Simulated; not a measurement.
# C_N in GaN (F-43m), charge 0

One charge state (0) of a substitutional impurity in GaN (F-43m), run in a cell of 54 host atoms with 1 N taken out and 1 C put in.

Main program and level: unnamed code; plane-wave PAW DFT, r2SCAN; relaxation of all atoms of a supercell; PAW set soft_1.

## 1. Set-up

The cell holds 54 atoms: 27 Ga, 26 N and 1 C. Cell: a = 9.542 Å, b = 9.542 Å, c = 9.542 Å, α = 60.0°, β = 60.0°, γ = 60.0°. It derives from GaN (space group F-43m). Nearest the centre at fractional (0.417, 0.417, 0.417): C28 at 0.00 Å, Ga45 at 1.95 Å, Ga33 at 1.95 Å, Ga29 at 1.95 Å, Ga27 at 1.95 Å, N46 at 3.18 Å, N34 at 3.18 Å, N44 at 3.18 Å.

Structure file:

```xyz
54
Lattice="0.0000 6.7473 6.7473 6.7473 0.0000 6.7473 6.7473 6.7473 0.0000" Properties=species:S:1:pos:R:3 pbc="T T T"
Ga    0.0000    0.0000    0.0000
N     1.1245    1.1245    1.1245
Ga    2.2491    2.2491    0.0000
N     3.3736    3.3736    1.1245
Ga    4.4982    4.4982    0.0000
N     5.6227    5.6227    1.1245
Ga    2.2491    0.0000    2.2491
N     3.3736    1.1245    3.3736
Ga    4.4982    2.2491    2.2491
N     5.6227    3.3736    3.3736
Ga    6.7473    4.4982    2.2491
N     7.8718    5.6227    3.3736
Ga    4.4982    0.0000    4.4982
N     5.6227    1.1245    5.6227
Ga    6.7473    2.2491    4.4982
N     7.8718    3.3736    5.6227
Ga    8.9964    4.4982    4.4982
N    10.1209    5.6227    5.6227
Ga    0.0000    2.2491    2.2491
N     1.1245    3.3736    3.3736
Ga    2.2491    4.4982    2.2491
N     3.3736    5.6227    3.3736
Ga    4.4982    6.7473    2.2491
N     5.6227    7.8718    3.3736
Ga    2.2491    2.2491    4.4982
N     3.3736    3.3736    5.6227
Ga    4.4982    4.4982    4.4982
C     5.6227    5.6227    5.6227
Ga    6.7473    6.7473    4.4982
N     7.8718    7.8718    5.6227
Ga    4.4982    2.2491    6.7473
N     5.6227    3.3736    7.8718
Ga    6.7473    4.4982    6.7473
N     7.8718    5.6227    7.8718
Ga    8.9964    6.7473    6.7473
N    10.1209    7.8718    7.8718
Ga    0.0000    4.4982    4.4982
N     1.1245    5.6227    5.6227
Ga    2.2491    6.7473    4.4982
N     3.3736    7.8718    5.6227
Ga    4.4982    8.9964    4.4982
N     5.6227   10.1209    5.6227
Ga    2.2491    4.4982    6.7473
N     3.3736    5.6227    7.8718
Ga    4.4982    6.7473    6.7473
N     5.6227    7.8718    7.8718
Ga    6.7473    8.9964    6.7473
N     7.8718   10.1209    7.8718
Ga    4.4982    4.4982    8.9964
N     5.6227    5.6227   10.1209
Ga    6.7473    6.7473    8.9964
N     7.8718    7.8718   10.1209
Ga    8.9964    8.9964    8.9964
N    10.1209   10.1209   10.1209
```

Known beforehand: the electronic dielectric constant, 6.00, and the static one, 10.56, computed on the host (DFPT, PBEsol, on the r2SCAN cell), and a cell off the functional's own equilibrium shifts the ionic part.

The cell's shortest repeat is 9.5 Å.

The run is spin-polarised, with the moment locked to 1 μB.

## 2. Geometry, r2SCAN

Each atom starts 0.05 Å or so off its site in a random direction: a symmetric start keeps its symmetry, and would miss off-centre moves and Jahn–Teller distortions. Forces are taken on a 2×2×2 shifted mesh. The electron count is odd, so at least one spin is unpaired; this run locks the moment at 1 μB.

File q0_M1.relax/input.yaml:

```yaml
crystal:
  lattice:
    - [0.0, 2.24909694, 2.24909694]
    - [2.24909694, 0.0, 2.24909694]
    - [2.24909694, 2.24909694, 0.0]
  atoms:
    - { symbol: Ga, position: [0.0, 0.0, 0.0] }
    - { symbol: "N", position: [0.25, 0.25, 0.25] }
  supercell: [3, 3, 3]
  defects: [{ substitution: { at: 27, symbol: C } }]
basis:
  ecutwfc: 500
  xc_grid: 2
hamiltonian:
  xc: r2scan
  pseudopotentials: { kind: paw, paw: { folder: soft_1 } }
kpoints:
  mp_grid: { grid: [2, 2, 2], shift: [0.5, 0.5, 0.5] }
magnetization:
  spin_polarized: true
  initial_magnetization: 1
  spin_locking: { lock_magnetization: hard }
scf:
  occupations: { method: fixed }
  max_iter: 100
output:
  forces: true
  charged_corrections:
    epsilon: 6.0
    static_epsilon: 10.56
    defect_position: [0.416667, 0.416667, 0.416667]
relax:
  f_tol: 0.02
  max_steps: 60
  random_displacement: { amplitude: 0.05, seed: 6412 }
checkpoint:
  write: "../q0_M1.relax.run"
  compress: false
  write_wavefunctions: false
  write_every: 100000
```

Run with:

```console
$ dft run input.yaml --threads 8 --pin off --max-ram 18841MiB --backend cpu --events-out ev --progress --plain --runs-dir out
```

Numbers of over 12 decimals in the logs are rounded to 6 here.

The program printed:

```text
[... repeated set-up lines and file paths are left out, and long positions are rounded to six places ...]
Warning: This run holds its total moment fixed (magnetization.spin_locking.lock_magnetization: hard) and mixes its density by anderson or broyden (scf.mixing.algorithm, typed or taken by auto). [...]
Engine: dft, aarch64-unknown-linux-gnu
Pseudopotentials: kind: paw
Pseudopotential: Ga, paw, valence charge 13, recommended cutoff 500 eV (meta_gga), soft_1/Ga.paw
Pseudopotential: N, paw, valence charge 5, recommended cutoff 500 eV (meta_gga), soft_1/N.paw
Pseudopotential: C, paw, valence charge 4, recommended cutoff 500 eV (meta_gga), soft_1/C.paw
Functional definition: r2SCAN
  parameter k0 = 0.174
  parameter k1 = 0.065
  parameter a1 = 4.9479
  exchange = r2scan_x(k0 = k0, k1 = k1, a1 = a1)
  correlation = r2scan_c
Crystal: 54 atoms, lattice volume = 614.353 Å³
Basis set: ecut = 500 eV, 15593 PW (Γ), exchange–correlation on 144×144×144 points (8 copies of the dense FFT grid, shifted against one another)
Bands: 297, of which v1, the nominal top of the filled ones, is band 243 counted from 1 (242 counted from 0)
Symmetry: 1 space group operations
k-points: 4 of 8 (time reversal used)
Non-local potential: Ga, projectors of the file, l = 0: 2, l = 1: 2, l = 2: 3, l = 3: 1
Non-local potential: N, projectors of the file, l = 0: 2, l = 1: 2, l = 2: 1
Non-local potential: C, projectors of the file, l = 0: 2, l = 1: 2, l = 2: 1
PAW form: soft (Blöchl's): semilocal exchange-correlation on the pseudo side does not see the compensation charge
PAW frozen core: Ga, regenerated for the run's functional (the file was generated under x = pbe(κ = 0.804, μ = 0.219515), c = pbe(β = 0.066725))
PAW frozen core: N, regenerated for the run's functional (the file was generated under x = pbe(κ = 0.804, μ = 0.219515), c = pbe(β = 0.066725))
PAW frozen core: C, regenerated for the run's functional (the file was generated under x = pbe(κ = 0.804, μ = 0.219515), c = pbe(β = 0.066725))
PAW one-centre angular grid: Ga, 590 points (default); XC on 160 Gauss nodes
PAW one-centre angular grid: N, 302 points (default); XC on 160 Gauss nodes
PAW one-centre angular grid: C, 302 points (default); XC on 219 of its mesh's 2255 points in the sphere
Initial density: superposition of atomic densities (chi_scale 0.1, normalization cell, long waves kept (reshape's long-wave potential 0.21 eV rms))
Starting moments: Σ|m| = 1 μB on 54 of 54 sites
Initial wavefunctions: pseudopotential atomic-orbital guess
Functional: x = r2scan, c = r2scan; τ floored in thin density (d = 2e-4 eV/Å³)
SCF iter   1: F=—  HF=-112638.390166 eV  |F-HF|=—  |Δ(HF+E_count)|=         —  Δρ=5.79e-2 (↑5.75e-2 ↓5.79e-2)  dr2=7.39e1  dr2_τ=1.93e0  dr2_m=2.74e-2  M=1.000 μB ∫|m|=1.030 μB  β_m=1.20  ethr=3.10e-3  ⟨swp⟩=4.0  Hψ=6260  notcnv=0  defer=393
preconditioner: auto → Resta (q_TF=auto, 2.623 Å⁻¹)  ε∞=4.4  [insulator: Δε(μ)=0.010 eV  Ē_g=17.794 eV  n_scr=168 (ndim 8)  ℏωp=33.0 eV  f_vac=0.000  ε∞_Penn≈4.4]
spin=Collinear: Resta preconditioning applied to the charge; magnetization (m = ρ↑ − ρ↓) channel mixes plain (no charge-response kernel on spin).
SCF iter   2: F=—  HF=-112626.291221 eV  |F-HF|=—  |Δ(HF+E_count)|=    1.21e1  Δρ=3.71e-2 (↑3.71e-2 ↓3.64e-2)  dr2=2.65e1  dr2_τ=1.00e-1  dr2_m=1.28e-2  M=1.000 μB ∫|m|=1.222 μB  β_m=1.20  ethr=3.10e-3  ⟨swp⟩=2.0  Hψ=3715  notcnv=0  defer=406  κ⁻¹=1.0e0(r=1)
SCF iter   3: F=—  HF=-112623.962823 eV  |F-HF|=—  |Δ(HF+E_count)|=    2.33e0  Δρ=1.70e-2 (↑1.62e-2 ↓1.70e-2)  dr2=3.84e0  dr2_τ=2.30e-2  dr2_m=1.45e-2  M=1.000 μB ∫|m|=1.265 μB  β_m=1.20  ethr=3.10e-3  ⟨swp⟩=2.6  Hψ=3934  notcnv=0  defer=408  κ⁻¹=7.7e-2(r=2)
SCF iter   4: F=—  HF=-112623.984519 eV  |F-HF|=—  |Δ(HF+E_count)|=   2.17e-2  Δρ=1.02e-2 (↑1.02e-2 ↓9.94e-3)  dr2=1.46e0  dr2_τ=1.18e-2  dr2_m=1.14e-3  M=1.000 μB ∫|m|=1.184 μB  β_m=1.20  ethr=7.91e-4  ⟨swp⟩=2.0  Hψ=2619  notcnv=0  defer=415  κ⁻¹=1.1e-2(r=3)
SCF iter   5: F=—  HF=-112623.943205 eV  |F-HF|=—  |Δ(HF+E_count)|=   4.13e-2  Δρ=2.43e-3 (↑2.35e-3 ↓2.43e-3)  dr2=1.19e-1  dr2_τ=1.18e-3  dr2_m=1.48e-3  M=1.000 μB ∫|m|=1.156 μB  β_m=1.20  ethr=3.01e-4  ⟨swp⟩=2.0  Hψ=3190  notcnv=0  defer=418  κ⁻¹=1.2e-3(r=4)
SCF iter   6: F=—  HF=-112623.961634 eV  |F-HF|=—  |Δ(HF+E_count)|=   1.84e-2  Δρ=1.90e-3 (↑1.74e-3 ↓1.90e-3)  dr2=4.52e-2  dr2_τ=3.49e-4  dr2_m=1.57e-4  M=1.000 μB ∫|m|=1.161 μB  β_m=1.20  ethr=2.45e-5  ⟨swp⟩=2.0  Hψ=3420  notcnv=0  defer=420  κ⁻¹=6.8e-4(r=5)
SCF iter   7: F=—  HF=-112623.984312 eV  |F-HF|=—  |Δ(HF+E_count)|=   2.27e-2  Δρ=1.13e-3 (↑1.13e-3 ↓1.05e-3)  dr2=1.29e-2  dr2_τ=7.22e-5  dr2_m=9.79e-5  M=1.000 μB ∫|m|=1.171 μB  β_m=1.20  ethr=9.32e-6  ⟨swp⟩=2.5  Hψ=3826  notcnv=0  defer=420  κ⁻¹=7.7e-5(r=6)
SCF iter   8: F=—  HF=-112623.990572 eV  |F-HF|=—  |Δ(HF+E_count)|=   6.26e-3  Δρ=5.95e-4 (↑5.09e-4 ↓5.95e-4)  dr2=3.42e-3  dr2_τ=1.82e-5  dr2_m=4.38e-5  M=1.000 μB ∫|m|=1.167 μB  β_m=1.20  ethr=2.66e-6  ⟨swp⟩=2.0  Hψ=2726  notcnv=0  defer=420  κ⁻¹=5.0e-5(r=7)
[...]
relax step   6: F+E_penalty+E_count = -112625.18736364 eV  Δ(F+E_penalty+E_count) = -1.487e-2 eV  max|allowed force component| = 1.107e-1 eV/Å  Δτ_max = 0.0277 Å  (13 SCF iters, accepted)
relax step   7: F+E_penalty+E_count = -112625.18660894 eV  Δ(F+E_penalty+E_count) = +7.547e-4 eV  max|allowed force component| = 1.464e-1 eV/Å  Δτ_max = 0.0119 Å  (9 SCF iters, dr2 threshold 9.05e-7 eV, rejected (line search))
relax step   8: F+E_penalty+E_count = -112625.18896640 eV  Δ(F+E_penalty+E_count) = -1.603e-3 eV  max|allowed force component| = 2.063e-2 eV/Å  Δτ_max = 0.0058 Å  (8 SCF iters, accepted)
relax step   9: F+E_penalty+E_count = -112625.18909043 eV  Δ(F+E_penalty+E_count) = -1.240e-4 eV  max|allowed force component| = 1.564e-2 eV/Å  Δτ_max = 0.0022 Å  (8 SCF iters, accepted)
[...]
relax step  10: F+E_penalty+E_count = -112625.18917638 eV  Δ(F+E_penalty+E_count) = -8.594e-5 eV  max|allowed force component| = 1.696e-2 eV/Å  Δτ_max = 0.0051 Å  (9 SCF iters, accepted)
NSCF: frozen V_eff on 4 k-points
the band table was solved once a step of the walk had ended and its energy, with any forces and stress, was formed, with the checks that follow a solve (9198 applications of the Hamiltonian). They found nothing against the state; [...]
iter 1 solved again at ethr=6.12e-12 eV; its pass at ethr=3.10e-3 eV (dr2=2.97e-8 eV) is discarded
SCF iter   1: F=—  HF=-112625.189176 eV  |F-HF|=—  |Δ(HF+E_count)|=         —  Δρ=1.35e-6 (↑1.35e-6 ↓1.27e-6)  dr2=2.97e-8  dr2_τ=1.65e-10  dr2_m=3.38e-10  M=1.000 μB ∫|m|=1.179 μB  β_m=1.20  ethr=6.12e-12  ⟨swp⟩=1.0  Hψ=6608  notcnv=0
SCF iter   2: F=-112625.189176 eV  HF=-112625.189176 eV  |F-HF|=7.12e-9  |Δ(HF+E_count)|=   6.08e-9  Δρ=9.44e-7 (↑9.44e-7 ↓9.07e-7)  dr2=1.50e-8  dr2_τ=8.08e-11  dr2_m=4.91e-11  M=1.000 μB ∫|m|=1.179 μB  ethr=6.12e-12  ⟨swp⟩=3.0  Hψ=4832  notcnv=0
SCF 11 converged in 2 iterations: F = -112625.189176 eV  dr2 = 1.50e-8
NSCF: frozen V_eff on 4 k-points
the band table was solved once a step of the walk had ended and its energy, with any forces and stress, was formed, with the checks that follow a solve (7170 applications of the Hamiltonian). They found nothing against the state; [...]
SCF converged after 2 iterations
Stability not checked: this state was not tested for a lower state beside it, because the mixer in use, unlike msr1, does not test its closes by its own steps (another_mixer; see scf.mixing.algorithm and scf.lower_state_search)
Magnetization: 1.0000 μB (243.0000 up, 242.0000 down)
Absolute magnetization: 1.1790 μB (∫|ρ↑−ρ↓|, with the PAW one-centre terms)
Spin contamination: 0.0042 ħ² per cell (⟨S²⟩ above its minimum at these occupations)
Per-site moments (μB) at R_I (Å): [(-1.3660253402948684e-6, 0.803249), (0.00755332, 0.801252), (0.00190204, 0.799129), [... 51 left out ...]
Free energy (F): -112625.189176 eV
Harris-Foulkes:  -112625.189176 eV  (|F-HF|=7.12e-9)
Internal energy: -112625.189176 eV  (E = F + TS)
E sigma→0 (E₀):  -112625.189176 eV
Fermi energy:    9.740842 (↑ 9.521156, ↓ 9.740842) eV
--- Per-component energies (eV) ---
  E_band       = -407.531011
  E_kinetic    = 6451.953053
  E_local      = -38078.712333  (includes V_loc(G=0)·N_el)
  E_nonlocal   = -1446.240204
  E_hartree    = 24203.197667
  E_xc         = -3116.943384
  E_vxc        = -3763.023366  (∫ρ·V_xc dr)
  E_paw        = -57783.670343  (= ΣΔE_a)
  E_vpaw       = -12182.857278  (= ΣTr[D̂ρ^β])
  E_aug_tail   = 0.000465  (compensation charges beyond the density's cutoff)
  E_vtau       = 204.952824  (kinetic-family band-sum trace: ∫τ·v_τ [+ j·A + Jᵃ·Aᵃ] dr)
  E_ewald      = -42836.347875
  E_core_change = -18.426223  (= ΣΔE_core)
  E_smearing   = -0.000000  (= −TS)
  E_closure    = 0.000000  (closes the sum)
  Σ components = -112625.189176   (vs F -112625.189176, Δ=0.00e0)
--- Forces (eV/Å), atoms counted from 1 ---
  atom   1  Ga    -0.00058920     0.00008378    -0.00160039
  atom   2  N      0.00193790    -0.00228242    -0.00128838
  [... 24 atoms left out ...]
  atom  27  Ga     0.00973684     0.00797178     0.00701732
  atom  28  C      0.00369982    -0.01646320    -0.01701441
  atom  29  Ga    -0.00527742     0.00914312     0.00490694
  atom  30  N     -0.00082135    -0.00066257    -0.00009493
  [... 2 atoms left out ...]
  atom  33  Ga    -0.00525953     0.00305148     0.00928548
  atom  34  N     -0.00091352    -0.00038299    -0.00092302
  [... 5 atoms left out ...]
  atom  40  N      0.00124475    -0.00227090    -0.00159852
  [... 3 atoms left out ...]
  atom  44  N      0.00350989    -0.00005018    -0.00488130
  atom  45  Ga     0.00247423     0.01283144     0.01224653
  atom  46  N     -0.00232499    -0.00261478    -0.00285331
  [... 8 atoms left out ...]
  max |Σ_I F_I| component: 2.78e-3 eV/Å
--- Band table (eV; the first three rows and the last of 8) ---
  k-point 0 ↑: bands = ["-7.2721", "-6.8047", "-6.6191", "-6.6163", [... 289 left out ...] "18.7375", "18.9463", "19.0986", "20.1383"]
  k-point 1 ↑: bands = ["-7.0909", "-6.9263", "-6.7827", "-6.6928", [... 289 left out ...] "18.5442", "18.5661", "19.1537", "19.2878"]
  [... further k-points left out ...]
--- Relaxed structure (10 steps of the walk, 8 accepted, 0 SCFs on fresh bases) ---
  F+E_penalty+E_count = -112625.18917638 eV   max|allowed force component| = 1.696e-2 eV/Å
  atoms:
    - { symbol: Ga, position: [0.000138, 0.000285, -0.000650] }
    - { symbol: N, position: [0.083845, 0.083487, 0.082562] }
    [... 24 atoms left out ...]
    - { symbol: Ga, position: [0.333582, 0.333255, 0.332291] }
    - { symbol: C, position: [0.417761, 0.415265, 0.414303] }
    - { symbol: Ga, position: [0.332229, 0.336298, 0.667752] }
    - { symbol: N, position: [0.416869, 0.417638, 0.751024] }
    [... 2 atoms left out ...]
    - { symbol: Ga, position: [0.332230, 0.668714, 0.335361] }
    - { symbol: N, position: [0.416868, 0.751972, 0.416709] }
    [... 5 atoms left out ...]
    - { symbol: N, position: [0.751981, 0.082027, 0.416066] }
    [... 3 atoms left out ...]
    - { symbol: N, position: [0.752007, 0.417004, 0.081053] }
    - { symbol: Ga, position: [0.668090, 0.333768, 0.332802] }
    - { symbol: N, position: [0.752227, 0.416903, 0.415964] }
    [... 8 atoms left out ...]
```

The job ended after 11 min (8 threads of Arm Neoverse V2, shared host; peak memory 8.6 GiB; 80 min of CPU time).

Step by step:

```
step  energy less that of the first step (eV)  largest force component (eV/Å)
   1                                   0.0000                          1.6260
   2                                  -0.8860                          0.8403
   3                                  -1.1649                          0.8631
   4                                  -1.1808                          0.4074
   5                                  -1.1656                          0.3934
   6                                  -1.1957                          0.1107
   7                                  -1.1949                          0.1464
   8                                  -1.1973                          0.0206
   9                                  -1.1974                          0.0156
  10                                  -1.1975                          0.0170
```

Relaxation steps 5, 7 were tried and not accepted.

The atoms that moved most (Å, from the sites as typed, ahead of the random displacement, the mean shift of all atoms taken out):

```
atom      dx      dy      dz  length
Ga33   0.027   0.008   0.002   0.028
Ga29   0.027   0.002   0.008   0.028
 C28  -0.026  -0.007  -0.007   0.028
 N26  -0.018  -0.015  -0.003   0.024
 N22  -0.018  -0.003  -0.015   0.023
 N10  -0.006  -0.014  -0.014   0.021
 N44  -0.014   0.000   0.011   0.018
 N46  -0.004   0.012   0.012   0.017
```

The largest force component ends at 0.0170 eV/Å, within the tolerance of 0.02 eV/Å. The energy fell by 1.20 eV, counted from the randomly displaced start.

Neighbours of C28 at the end:

```
atom  distance (Å)
Ga27         1.934
Ga45         1.951
Ga29         1.975
Ga33         1.975
 N32         3.181
 N24         3.181
 N22         3.181
 N26         3.181
 N40         3.185
 N44         3.185
 N10         3.192
 N46         3.207
 N16         3.207
 N12         3.208
 N30         3.220
 N34         3.220
```

## 3. Outcome

```json
{"charge": "0", "total moment": "1.00 μB, locked in the input", "energy gained in the first finished relaxation of this state as set up": "1.20 eV, from the randomly displaced start", "largest displacement from the ideal sites": "0.03 Å", "neighbours of C28": "Ga 1.93, Ga 1.95, Ga 1.98, Ga 1.98, N 3.18, N 3.18, N 3.18, N 3.18, N 3.18, N 3.18, N 3.19, N 3.21, N 3.21, N 3.21 Å", "move of C28 off its site": "0.03 Å"}
```

At charge 0 the cell relaxes by 1.20 eV from its start (a figure that depends in part on that start) in its first finished relaxation; after the last one (r2SCAN) atoms stand up to 0.03 Å from the ideal sites. The energy fell by 1.197 eV from the randomly displaced start; against the sites as typed, Ga33 ends farthest off, by 0.03 Å, once the mean shift is taken out. The character of the states at the filling edge was not obtained, because no run with that analysis finished for this charge. Limits: r2SCAN makes the gap too small and tends to spread out bound carriers.

[Logs are printed without paths, hosts, clocks, repeated set-up lines and the standing remarks that a program may print on its own settings, such as how far it seeks lower states.]

[Hosts, paths, dates, database ids (printed as entryN), source tags and the programs' standing remarks are cut or masked in the printed files.]

[A defect's name tells the site on which it was built; relaxed atoms can leave that site.]

[For some hosts the program warned that the k-mesh of the response run may be too coarse for force constants and the static dielectric constant; such warnings are not shown here.]
